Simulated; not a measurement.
Entries from a set of simulations; values are calculated unless marked as measured. Some values are withheld and marked by numbers in brackets.

```xyz
9
Lattice="3.151 0.000 0.000 -1.576 2.729 0.000 0.000 0.000 61.046" Properties=species:S:1:pos:R:3 subject="The 3-layer 2H-MoS2 (2H stacking) under a gate" method="plane-wave DFT, PBE-D3(BJ), built-in PAW (set soft_1); PAW set soft_1 (and 2 further levels or steps)" program="unnamed code" settings_of_one_run="cutoff 420 eV, 54×54×1 k-mesh, Fermi-Dirac occupations, smearing width 0.02585 eV, 3 layers, stack 3-layer 2H-MoS2 (2H stacking), gates one, above, added electrons 0, PAW set soft 1, distance from the layer to a gate 5 Å" cost="12 runs, 87 min in all on 4 threads of Arm Neoverse V1, shared host (the runs of this entry)" notes="The program’s warnings: xc potential rough in thin density. Spin-orbit coupling is left out, which matters for the bands of elements this heavy." gap_with_uncharged_gates="0.999 eV" gate_voltage_at_10x1e13_holes_per_cm2="[1]" gate_voltage_at_10x1e13_electrons_per_cm2="+7.74 V" total_capacitance_near_8x1e13_holes_per_cm2="2.07 µF/cm²"
S     0.000    1.819   22.900
Mo    0.000    0.000   24.468
S     0.000    1.819   26.034
S     0.000    0.000   28.958
Mo    0.000    1.819   30.523
S     0.000    0.000   32.088
S     0.000    1.819   35.012
Mo    0.000    0.000   36.578
S     0.000    1.819   38.146
```

Q: Give the missing entries.

[1] gate voltage at 10×10¹³ holes per cm² (2H-MoS2 3 layers, 2H (AA')): -8.39 V. Putting 10×10¹³ holes per cm² on the layer takes -8.39 V on the gate; how far the Fermi level moves against the bands is taken for single layers without spin and with an even electron count alone.

[Logs are printed without paths, hosts, clocks, repeated set-up lines and the standing remarks that a program may print on its own settings, such as how far it seeks lower states.]

[Hosts, paths, dates, database ids (printed as entryN), source tags and the programs' standing remarks are cut or masked in the printed files.]

[Maps of the electrostatic potential energy from the program leave out the sawtooth potential of an applied field or a dipole correction, so their vacuum need not be flat; planar profiles and work functions include it.]
